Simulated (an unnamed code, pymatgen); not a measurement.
**What cell gives these lines?**

The list is the powder pattern of one crystalline phase, taken with Cu Kα1 X-rays, λ = 1.54056 Å. It contains As and Si.

The pattern is calculated, not measured: kinematic powder X-ray diffraction, neutral independent atoms without anomalous dispersion, Lorentz-polarisation factor of an unpolarised beam without monochromator (pymatgen; no thermal factor). Listed are lines of intensity 0.1 or more between 0° and 90°, the first 28.

2θ in degrees (relative intensity): 24.522 (25), 30.594 (3.7), 34.430 (35), 35.472 (23), 39.592 (100), 46.716 (2.4), 47.531 (6.7), 50.267 (17), 50.847 (0.2), 54.381 (1.3), 55.983 (2.6), 57.412 (5.3), 59.999 (6.6), 63.692 (14), 65.151 (22), 65.970 (1.4), 69.329 (0.9), 72.587 (3.9), 74.454 (18), 75.073 (1.9), 77.655 (11), 79.151 (2.1), 80.790 (0.5), 83.201 (1.2), 83.474 (3.8), 85.273 (2.7), 85.722 (4.7), 88.534 (0.2)

**Task.** Index the lines, give the cell and say what the absences tell of the space group.

The lines index on hexagonal axes, where 1/d² = 4(h² + hk + k²)/(3a²) + l²/c². Least squares over the listed lines gives 4/(3a²) = 0.039102 and 1/c² = 0.036907 Å⁻².

| 2θ (°) | 1/d² obs | hkl | 1/d² calc |
| --- | --- | --- | --- |
| 24.522 | 0.07601 | 101 | 0.07601 |
| 30.594 | 0.11731 | 110 | 0.11731 |
| 34.430 | 0.14763 | 002 | 0.14763 |
| 35.472 | 0.15641 | 200 | 0.15641 |
| 39.592 | 0.19331 | 201 | 0.19331 |
| 46.716 | 0.26493 | 112 | 0.26493 |
| 47.531 | 0.27372 | 210 | 0.27371 |
| 50.267 | 0.30404 | 202 | 0.30404 |
| 50.847 | 0.31062 | 211 | 0.31062 |
| 54.381 | 0.35192 | 300 | 0.35192 |
| 55.983 | 0.37126 | 103 | 0.37127 |
| 57.412 | 0.38883 | 301 | 0.38882 |
| 59.999 | 0.42134 | 212 | 0.42134 |
| 63.692 | 0.46922 | 220 | 0.46922 |

(The table shows the first 14 lines; the rest index alike.) Cell: a = 5.8394 Å, c = 5.2053 Å; volume 153.7 Å³.

In the true structure no condition holds for general hkl: the lattice is primitive. Further conditions: hhl: l=2n (conditions on zones mark glide planes, those on rows screw axes). Absences alone leave P31c, P-31c, P6_3mc, P-62c and P6_3/mmc; intensities must choose among them.

The lines alone don't give the cell's content. In the model, 2 formula units of SiAs3 fill the cell, 19.2 Å³ a site, density 5.46 g/cm³.

Structure used (SiAs₃, P6_3/mmc (no. 194)):

| site | atom | x | y | z |
| --- | --- | --- | --- | --- |
| 6h | As | 0.1822 | 0.3644 | 1/4 |
| 2d | Si | 1/3 | 2/3 | 3/4 |

The structure is made up (other elements in a known structure type) and was relaxed with DFT (PBE) in that symmetry; it need not be stable.

Wall times of the underlying runs (SiAs3), all on 4 threads of Arm Neoverse V2, shared host:

| program | run | level | atoms | k-mesh | cutoff | wall time |
| --- | --- | --- | --- | --- | --- | --- |
| pymatgen | X-ray powder pattern | – | – | – | – | 1.2 s |
| unnamed code | cell relaxation | PBE | 8 | 5×5×6 | 420 eV | 31 s |

[A formula made up here can match a known compound.]
